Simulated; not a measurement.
# From PBE to G0W0: PtSe2/PtSe2 (1T bilayer)

How far does one-shot GW move the PBE gap of PtSe2/PtSe2 (1T bilayer)?

Program: an electronic-structure code. Level of theory: PBE, then G0W0 on it, plane waves, PAW. Results are calculated unless marked as measured.

**1. The starting structure**

The cell holds 6 atoms: 2 Pt and 4 Se. Its edges and angles: a = 3.722 Å, b = 3.722 Å, c = 39.000 Å, α = 90.0°, β = 90.0°, γ = 120.0°. Regions: layer 1 (PtSe2), 3 atoms (1 Pt and 2 Se); layer 2 (PtSe2), 3 atoms (1 Pt and 2 Se). Vacuum lies along c.

The structure was relaxed with PBE-D3(BJ). The runs that relaxed it are not among those shown. Spin-orbit coupling is left out unless a step names it. The default PAW set here is soft_2. Its files were made with PBE. The Coulomb interaction is cut off across the vacuum.

**2. Bands along the symmetry lines**

Levels along a band path and on the mesh show where this functional puts the band edges.

This step: DFT, PBE, plane waves, PAW.

Contents of input.yaml:

```yaml
crystal:
  lattice:
    - [3.7215305215, 0.0, 0.0]
    - [-1.8607652608, 3.2229399726, 0.0]
    - [0.0, 0.0, 39.0]
  atoms:
    - { symbol: Pt, position: [0.0, 0.0, 0.4328472593] }
    - { symbol: Se, position: [0.3333333333, 0.6666666667, 0.4662618763] }
    - { symbol: Se, position: [0.6666666667, 0.3333333333, 0.3989629108] }
    - { symbol: Pt, position: [0.3333333333, 0.6666666667, 0.5671668297] }
    - { symbol: Se, position: [0.0, 0.0, 0.6010370892] }
    - { symbol: Se, position: [0.6666666667, 0.3333333333, 0.5335458039] }
  periodic: [true, true, false]
kpoints:
  mp_grid: { grid: [6, 6, 1] }
  band_path:
    path:
      - [0, 0, 0]
      - [0.5, 0, 0]
      - [0.3333333333333, 0.3333333333333, 0]
      - [0, 0, 0]
    npoints: 10
hamiltonian:
  xc: pbe
scf:
  occupations: { method: fermi_dirac, width: 0.02 }
  n_extra_bands: 6
output:
  eigenvalues: true
  write_density: true
  write_potential: true
  elf: true
  volumetric_format: npy
```

Launch:

```bash
$ dft run input.yaml --threads 8 --pin off --max-ram 17510MiB --backend cpu --events-out ev --progress --plain --runs-dir out
```

Numbers of over 12 decimals in the logs are rounded to 6 here.

Log:

```text
scf.n_extra_bands = 6 over 50 filled bands (N_el = 100.0): the run solves 56 bands
Engine: dft, aarch64-unknown-linux-gnu
Pseudopotentials: kind: paw
Pseudopotential: Pt, paw, valence charge 18, recommended cutoff 420 eV (normal), Pt.paw
Pseudopotential: Se, paw, valence charge 16, recommended cutoff 420 eV (normal), Se.paw
Functional definition: PBE
  parameter kappa = 0.804
  parameter beta = 0.066725
  exchange = pbe_x(kappa = kappa, mu = beta*pi^2/3)
  correlation = pbe_c(beta = beta)
Crystal: 6 atoms, lattice volume = 467.777 Å³
Basis set: ecut = 420 eV, 9215 PW (Γ)
Bands: 56, of which v1, the nominal top of the filled ones, is band 50 counted from 1 (49 counted from 0)
Symmetry: 6 space group operations
Space group: P3m1 (ITA 156), of the structure as read, at distance tolerance 7.8e-5 Å
k-points: 7 of 36 (time reversal used)
Non-local potential: Pt, projectors of the file, l = 0: 3, l = 1: 2, l = 2: 2, l = 3: 1
Non-local potential: Se, projectors of the file, l = 0: 2, l = 1: 2, l = 2: 3, l = 3: 1
PAW form: soft (Blöchl's): semilocal exchange-correlation on the pseudo side does not see the compensation charge
PAW one-centre angular grid: Pt, 590 points (default); XC on 64 Gauss nodes
PAW one-centre angular grid: Se, 590 points (default); XC on 64 Gauss nodes
Initial density: superposition of atomic densities (neutral atoms: chi_scale 0, normalization atom), corrected by the library's trained network
Initial wavefunctions: pseudopotential atomic-orbital guess
Functional: x = pbe(κ = 0.804, μ = 0.219515), c = pbe(β = 0.066725)
SCF iter   1: F=—  HF=-46924.644596 eV  |F-HF|=—  |Δ(HF+E_count)|=         —  Δρ=1.60e-3  dr2=2.84e-2  ethr=1.77e-3  ⟨swp⟩=13.4  Hψ=2289  notcnv=0
preconditioner: auto → Resta (q_TF=auto, 2.110 Å⁻¹)  ε∞=3.0  [insulator: Δε(μ)=0.892 eV  Ē_g=8.021 eV  σ=0.020 eV  W_gap=1.00  n_scr=92 (ndim 8)  ℏωp=11.4 eV  f_vac=0.715  D(μ)=0.00/eV (n_scr^D=0)  ε∞_Penn≈3.0  vacuum switching on, ρ_ref=4.7e-3 e/Å³]
SCF iter   2: F=—  HF=-46924.644555 eV  |F-HF|=—  |Δ(HF+E_count)|=   4.08e-5  Δρ=1.25e-3  dr2=8.27e-2  ethr=2.84e-5  ⟨swp⟩=4.1  Hψ=891  notcnv=0  defer=10
SCF iter   3: F=—  HF=-46924.641007 eV  |F-HF|=—  |Δ(HF+E_count)|=   3.55e-3  Δρ=6.57e-4  dr2=1.63e-2  ethr=2.84e-5  ⟨swp⟩=3.7  Hψ=581  notcnv=0  defer=10
SCF iter   4: F=—  HF=-46924.640428 eV  |F-HF|=—  |Δ(HF+E_count)|=   5.78e-4  Δρ=3.72e-4  dr2=8.53e-4  ethr=1.63e-5  ⟨swp⟩=2.1  Hψ=571  notcnv=0  defer=10
SCF iter   5: F=—  HF=-46924.640529 eV  |F-HF|=—  |Δ(HF+E_count)|=   1.01e-4  Δρ=1.37e-4  dr2=2.47e-4  ethr=8.53e-7  ⟨swp⟩=2.9  Hψ=598  notcnv=0  defer=10
SCF iter   6: F=—  HF=-46924.640546 eV  |F-HF|=—  |Δ(HF+E_count)|=   1.68e-5  Δρ=5.64e-5  dr2=3.70e-5  ethr=2.47e-7  ⟨swp⟩=2.9  Hψ=566  notcnv=0  defer=10
SCF iter   7: F=—  HF=-46924.640661 eV  |F-HF|=—  |Δ(HF+E_count)|=   1.15e-4  Δρ=2.90e-5  dr2=4.32e-6  ethr=3.70e-8  ⟨swp⟩=2.7  Hψ=562  notcnv=0  defer=10
SCF iter   8: F=—  HF=-46924.640665 eV  |F-HF|=—  |Δ(HF+E_count)|=   4.51e-6  Δρ=1.25e-5  dr2=1.29e-6  ethr=4.32e-9  ⟨swp⟩=3.0  Hψ=675  notcnv=0  defer=10
SCF iter   9: F=—  HF=-46924.640666 eV  |F-HF|=—  |Δ(HF+E_count)|=   7.46e-7  Δρ=5.40e-6  dr2=1.97e-7  ethr=1.29e-9  ⟨swp⟩=3.0  Hψ=579  notcnv=0  defer=10
SCF iter  10: F=-46924.640666 eV  HF=-46924.640666 eV  |F-HF|=3.67e-8  |Δ(HF+E_count)|=   2.31e-7  Δρ=1.76e-6  dr2=1.36e-8  ethr=1.00e-10  ⟨swp⟩=13.0  Hψ=1189  notcnv=0
SCF 1 converged in 10 iterations: F = -46924.640666 eV  dr2 = 1.36e-8
  greatest PAW one-centre occupation: 1.000 electrons in one spin orbital (limit 2), on the Pt atom at site 0 (counted from 0), in its partial waves of l = 0
NSCF: frozen V_eff on 31 k-points
WARN: The output density's exchange-correlation potential varies sharply where the density is thin. Do not read a vacuum level from v_tot or v_xc, or from such a field of the output density. On a cell that repeats whose density bears no net charge and no dipole along the vacuum's axis use v_es (v_loc + v_h of the components); under efield.dipole_correction with no amplitude use v_es + v_field, which holds any externa [...]
SCF converged after 10 iterations
Free energy (F): -46924.640666 eV
Harris-Foulkes:  -46924.640666 eV  (|F-HF|=3.67e-8)
Internal energy: -46924.640666 eV  (E = F + TS)
E sigma→0 (E₀):  -46924.640666 eV
Fermi energy:    -4.721363 eV
--- Per-component energies (eV) ---
  E_band       = -3699.423987
  E_kinetic    = 1747.617334
  E_local      = -500886.989150  (includes V_loc(G=0)·N_el)
  E_nonlocal   = -1981.435549
  E_hartree    = 249062.945712
  E_xc         = -940.262715
  E_vxc        = -998.246246  (∫ρ·V_xc dr)
  E_paw        = -26555.576918  (= ΣΔE_a)
  E_vpaw       = 293.743049  (= ΣTr[D̂ρ^β])
  E_aug_tail   = -0.001952  (compensation charges beyond the density's cutoff)
  E_ewald      = 232629.062573
  E_smearing   = -0.000000  (= −TS)
  E_closure    = -0.000000  (closes the sum)
  Σ components = -46924.640666   (vs F -46924.640666, Δ=0.00e0)
--- Band table (eV; the first three rows and the last of 7) ---
  k-point 0: bands = [... 46 lower, -5.8947, -5.6521, -5.6521, -5.2807, -2.9323, -2.9323, -2.6342, -2.6342, ... 2 higher]
  k-point 1: bands = [... 46 lower, -5.9731, -5.8557, -5.6989, -5.1622, -4.0495, -3.7266, -3.2893, -2.8974, ... 2 higher]
  k-point 2: bands = [... 46 lower, -6.7248, -6.4762, -6.4541, -6.0537, -4.1697, -3.4042, -3.3954, -2.8880, ... 2 higher]
  k-point 6: bands = [... 46 lower, -6.9152, -6.7134, -6.5378, -6.5266, -4.3020, -3.9970, -3.8878, -3.3527, ... 2 higher]
```

The job ended after 7.3 s (8 threads of Arm Neoverse V2, shared host; peak memory 1.6 GiB; 56 s of CPU time).

This step gave:

| Item | Value |
| --- | --- |
| filled bands | 50 |
| gap | 0.4415 eV |
| valence top at | k = (0.067, 0.067, 0.000) |
| conduction bottom at | k = (0.250, 0.000, 0.000) |
| least direct gap | 1.077 eV |
| cell height | 39.00 Å |
| thickness between outer atoms | 7.881 Å |
| ionisation potential (top face) | 4.901 eV |
| electron affinity (top face) | 4.460 eV |

Over mesh and path the gap is 0.441 eV, from k = (0.067, 0.067, 0.000) to k = (0.250, 0.000, 0.000). The least direct gap found is 1.077 eV, at k = (0.200, 0.000, 0.000). On the 6×6×1 mesh alone the same run gives 0.860 eV, so that mesh misses an edge of PBE: 0.860 − 0.441 = +0.419 eV. The program's warnings for this run: xc potential rough in thin density.

Electronic bands along the path, in eV, zero at the top of the highest nominally filled band:

```csv
point,band 47,band 48,band 49,band 50,band 51,band 52,band 53,band 54
Γ,-0.95,-0.70,-0.70,-0.33,2.02,2.02,2.32,2.32
halfway,-1.30,-1.09,-1.02,-0.72,0.44,1.34,1.54,1.99
M,-2.65,-2.46,-2.37,-1.96,1.52,1.63,1.75,2.20
halfway,-2.09,-1.98,-1.75,-1.60,0.94,1.13,1.53,1.78
K,-1.97,-1.76,-1.59,-1.58,0.65,0.95,1.06,1.60
halfway,-1.56,-1.31,-0.92,-0.65,0.76,0.92,1.18,1.76
Γ,-0.95,-0.70,-0.70,-0.33,2.02,2.02,2.32,2.32
```

ELF in the ca plane at fractional y = 0.000, with atoms of Pt and Se within 0.2 Å of it. It is the smooth field of the valence electrons, not physical close to the nuclei.

Ten even steps from '0' (0.00) to '9' (0.81), each cell a mean:
```
00000000000000000001347887532000000001377448
00000000000000000012334665332100011111368889
00000000000000001245543333454310134432246888
00000000000000013677764224677521367753333444
00000000000000125788764223677631478864333211
00000000000000124678764224677621478863333322
00000000000000012456654333566411256643335676
00000000000000000123433554343200122222258999
00000000000000000001336776432100000001378779
00000000000000000001358888632000000001377328
```
Columns run along c (16.0 Å, from fractional 0.21 to 0.62 of the cell), rows up along a (3.7 Å). Atoms in or near the plane, at fractional coordinates: Pt at (0.43, 0.00), Se at (0.60, 0.00).

Valence density in the ca plane at fractional y = 0.000, with atoms of Pt and Se within 0.2 Å of it. It is the smooth field of the valence electrons, not physical close to the nuclei.

Ten steps, logarithmic in the rise over the least value, from '0' (0 e/Å³) to '9' (32 e/Å³), each cell a mean:
```
00000000000000000000125776310000000000124886
00000000000000000000113554210000000000112443
00000000000000000000112222110000000111111221
00000000000000000001111111111000011111111100
00000000000000000001111001111100011222211000
00000000000000000001111111111100011122211100
00000000000000000001111111111000001111111111
00000000000000000000112443210000000000112232
00000000000000000000124665310000000000113674
00000000000000000000136776410000000000125997
```
Columns run along c (16.0 Å, from fractional 0.21 to 0.62 of the cell), rows up along a (3.7 Å). Atoms in or near the plane, at fractional coordinates: Pt at (0.43, 0.00), Se at (0.60, 0.00).

**3. G0W0 on the 6×6×1 mesh**

G0W0 replaces the xc potential by a self-energy built once from the orbitals of the start. Levels are corrected in the window of bands that the input names, at points of the mesh.

This step: G0W0 on PBE, plane waves, PAW.

input.yaml, the sections that differ from step 2:

```yaml
kpoints:
  mp_grid: { grid: [6, 6, 1] }
scf:
  occupations: { method: fixed }
  convergence: { dr2_threshold: 1.0e-10 }
gw:
  n_empty_bands: 689
  ecut_chi: 75.0
  qp_bands: [v2, c2]
  qp_kpoints: band_edges
  screening: { model: contour_deformation }
# crystal, hamiltonian: as in step 2
# output: removed
```

Log:

```text
[...]
Crystal: 6 atoms, lattice volume = 467.777 Å³
Basis set: ecut = 420 eV, 9215 PW (Γ)
Bands: 60, of which v1, the nominal top of the filled ones, is band 50 counted from 1 (49 counted from 0)
Symmetry: 6 space group operations
[...]
k-points: 7 of 36 (time reversal used)
[...]
SCF iter   1: F=—  HF=-46924.644257 eV  |F-HF|=—  |Δ(HF+E_count)|=         —  Δρ=1.60e-3  dr2=2.86e-2  ethr=1.77e-3  ⟨swp⟩=7.3  Hψ=1803  notcnv=0  defer=52
[...]
SCF iter  15: F=-46924.640666 eV  HF=-46924.640666 eV  |F-HF|=2.91e-11  |Δ(HF+E_count)|=  5.82e-11  Δρ=3.52e-8  dr2=1.69e-11  ethr=1.00e-12  ⟨swp⟩=22.4  Hψ=2451  notcnv=0
SCF 1 converged in 15 iterations: F = -46924.640666 eV  dr2 = 1.69e-11
[...]
NSCF: frozen V_eff on 7 k-points
G₀W₀ screening: q 1/7
[... further progress lines ...]
SCF converged after 15 iterations
Free energy (F): -46924.640666 eV
[...]
Internal energy: -46924.640666 eV  (E = F + TS)
E sigma→0 (E₀):  -46924.640666 eV
Fermi energy:    -5.162324 eV
[...]
--- Band table (eV; the first three rows and the last of 7) ---
  k-point 0: bands = [... 46 lower, -5.8948, -5.6522, -5.6522, -5.2808, -2.9324, -2.9324, -2.6343, -2.6343, ... 6 higher]
  k-point 1: bands = [... 46 lower, -5.9732, -5.8558, -5.6990, -5.1623, -4.0495, -3.7267, -3.2894, -2.8975, ... 6 higher]
  k-point 2: bands = [... 46 lower, -6.7249, -6.4763, -6.4541, -6.0537, -4.1698, -3.4043, -3.3955, -2.8881, ... 6 higher]
  k-point 6: bands = [... 46 lower, -6.9153, -6.7135, -6.5379, -6.5267, -4.3021, -3.9971, -3.8879, -3.3528, ... 6 higher]
  ° read free of the cell's end (the report's vacuum.weakly_bound_levels)
  °? not known for the slab's own: over its row's bound_up_to_ev there, or no deeper under its free states than its continued_xc_part_ev in size
--- G₀W₀: contour deformation, 7 samples at zero and on the imaginary axis and 1 off it, 36 q-points, 689 empty bands' worth ---
  eigenvalues of the whole cell's RPA ε∞ on this k-mesh (on a slab, of 1 + 4πα/V) = 1.2480, 6.2910, 6.2910; static W/v taken at q = 0 is 0.334682
  bands read: the sum over 739 bands ends inside a degenerate multiplet in 1 slot, whose members it reads at an even weight; the widest, k=0: bands 739 to 740 (counted from 1) at 1/2 each
  gw.qp_kpoints: band_edges: 6 of 7 stored k-points solved, in 1 pass; an edge of the gap read off the rows below is read off those points alone
    valence top: of the k-points left out ik 3 came nearest to being solved in a further pass, in band 50 (counted from 1, as in the quasiparticle table): it holds the edge there only if its correction is more favourable than any solved in that band by at least 1.751 eV; those differ by 0.085 eV
    conduction bottom: of the k-points left out ik 3 came nearest to being solved in a further pass, in band 51 (counted from 1, as in the quasiparticle table): it holds the edge there only if its correction is more favourable than any solved in that band by at least 0.818 eV; those differ by 0.072 eV
    ik  band        ε_KS         Σx   Σc(E_QP)       V_xc       Z   E_QP_lin       E_QP  E_QP is
     0    49     -5.6522   -17.6768     1.3170   -16.1314  0.7167    -5.8826    -5.8806  root
     0    50     -5.2808   -16.5167     0.8399   -15.4801  0.7193    -5.4788    -5.4775  root
     0    51     -2.9324   -17.0699    -2.8588   -20.3588  0.6920    -2.4917    -2.5023  root
     0    52     -2.9324   -17.0699    -2.8588   -20.3588  0.6920    -2.4917    -2.5023  root
     1    49     -5.6990   -19.4329     1.7095   -17.4986  0.7163    -5.9259    -5.9239  root
     1    50     -5.1623   -19.0766     1.1847   -17.7483  0.7202    -5.3066    -5.3060  root
     1    51     -4.0495   -16.4820    -2.4452   -19.2856  0.7229    -3.6864    -3.6912  root
     1    52     -3.7267   -16.0566    -2.6552   -19.0826  0.7171    -3.3487    -3.3559  root
     2    49     -6.4541   -21.1870     2.4065   -18.5345  0.7015    -6.7024    -6.7002  root
     2    50     -6.0537   -20.5186     2.1523   -18.1379  0.7036    -6.2845    -6.2821  root
     2    51     -4.1698   -17.0226    -2.5554   -19.9769  0.7191    -3.7648    -3.7710  root
     2    52     -3.4043   -16.1139    -3.0424   -19.5573  0.6940    -2.9978    -3.0034  root
     4    49     -5.8697   -19.2168     1.8499   -17.1138  0.7083    -6.1254    -6.1228  root
     4    50     -5.6029   -20.3814     1.8104   -18.3787  0.7144    -5.7966    -5.7952  root
     4    51     -4.1938   -15.9369    -2.6512   -18.9622  0.7210    -3.8143    -3.8197  root
     4    52     -4.0268   -16.3633    -2.7086   -19.4725  0.7185    -3.6196    -3.6263  root
     5    49     -6.4077   -22.2969     2.6941   -19.3582  0.6979    -6.6551    -6.6522  root
     5    50     -6.2538   -22.5083     2.6442   -19.6381  0.7008    -6.4824    -6.4799  root
     5    51     -4.1642   -16.2866    -2.6908   -19.3604  0.7186    -3.7755    -3.7813  root
     5    52     -3.8480   -16.1929    -2.8879   -19.4818  0.7114    -3.4386    -3.4470  root
     6    49     -6.5379   -24.5291     3.2295   -21.0795  0.6953    -6.7604    -6.7579  root
     6    50     -6.5267   -24.6000     3.2799   -21.0958  0.6910    -6.7535    -6.7510  root
     6    51     -4.3021   -16.6256    -2.7485   -19.7841  0.7187    -3.8855    -3.8921  root
     6    52     -3.9971   -15.9020    -2.9907   -19.2842  0.7124    -3.5986    -3.6057  root
```

It took 11 min on 8 threads; peak memory 14 GiB.

Numbers from this step:

```
bands summed                                    : 739
plane waves in the screening matrix             : 721
q-points in the mesh                            : 36
G0W0 gap over the corrected points              : 1.414 eV
k of the valence top                            : 0, 0.1667, 0
k of the conduction bottom                      : 0.3333, 0.3333, 0
starting gap on the mesh                        : 0.8602 eV
Z at the valence top                            : 0.7202
Z at the conduction bottom                      : 0.7187
least direct G0W0 gap over the corrected points : 1.615 eV
```

Over 6 of 7 irreducible mesh points the G0W0 gap is 1.414 eV, from k = (0.000, 0.167, 0.000) to k = (0.333, 0.333, 0.000). The PBE gap of this run on the mesh is 0.860 eV. The two states that bound the G0W0 gap lie that far apart at the start, so the correction of the gap is 1.414 − 0.860 = +0.554 eV.

Labels follow the order of the start: v1 is the top filled band, c1 the lowest empty one; levels that stay degenerate share a row, the window can cut a multiplet, doubted levels are not marked in this list, bands outside the window were not corrected, and the list may be a part of the corrected levels. Levels before and after the correction, in eV, zero at the valence-band top of each column:

```csv
,conduction bottom,valence top
Kohn-Sham,0.86,0.00
G0W0,1.41,0.00
```

```csv
,level,occupation,energy (eV)
Kohn-Sham,(0 0.167 0) v2,2,-0.537
Kohn-Sham,(0 0.167 0) v1,2,0.000
Kohn-Sham,(0 0.167 0) c1,0,1.113
Kohn-Sham,(0 0.167 0) c2,0,1.436
Kohn-Sham,(0.333 0.333 0) v2,2,-1.376
Kohn-Sham,(0.333 0.333 0) v1,2,-1.364
Kohn-Sham,(0.333 0.333 0) c1,0,0.860
Kohn-Sham,(0.333 0.333 0) c2,0,1.165
G0W0,(0 0.167 0) v2,2,-0.618
G0W0,(0 0.167 0) v1,2,0.000
G0W0,(0 0.167 0) c1,0,1.615
G0W0,(0 0.167 0) c2,0,1.950
G0W0,(0.333 0.333 0) v2,2,-1.452
G0W0,(0.333 0.333 0) v1,2,-1.445
G0W0,(0.333 0.333 0) c1,0,1.414
G0W0,(0.333 0.333 0) c2,0,1.700
```

The parts of the quasiparticle energy for the two states that bound the G0W0 gap, in eV on the run's own scale (QP = start + Σx + Σc − Vxc, with Σc at the quasiparticle energy):

```csv
edge,k,band,start,Σx,Σc,Vxc,Z,QP
valence top,"(0.000, 0.167, 0.000)",50,−5.162,−19.077,1.185,−17.748,0.720,−5.306
conduction bottom,"(0.333, 0.333, 0.000)",51,−4.302,−16.626,−2.748,−19.784,0.719,−3.892
```

(Part 1 of 2 ends here.)

[Paths, hosts, dates, memory and timing lines, banners, echoed tables and standing remarks are left out of the program output.]

[Logs are printed without paths, hosts, clocks, repeated set-up lines and the standing remarks that a program may print on its own settings, such as how far it seeks lower states.]

[Runs of the session that timed out or met a known fault of the program may be left out.]

[Cells called generated may have been cut or substituted from an entry of the Crystallography Open Database or the Materials Project.]

[Hosts, paths, dates, database ids (printed as entryN), source tags and the programs' standing remarks are cut or masked in the printed files.]
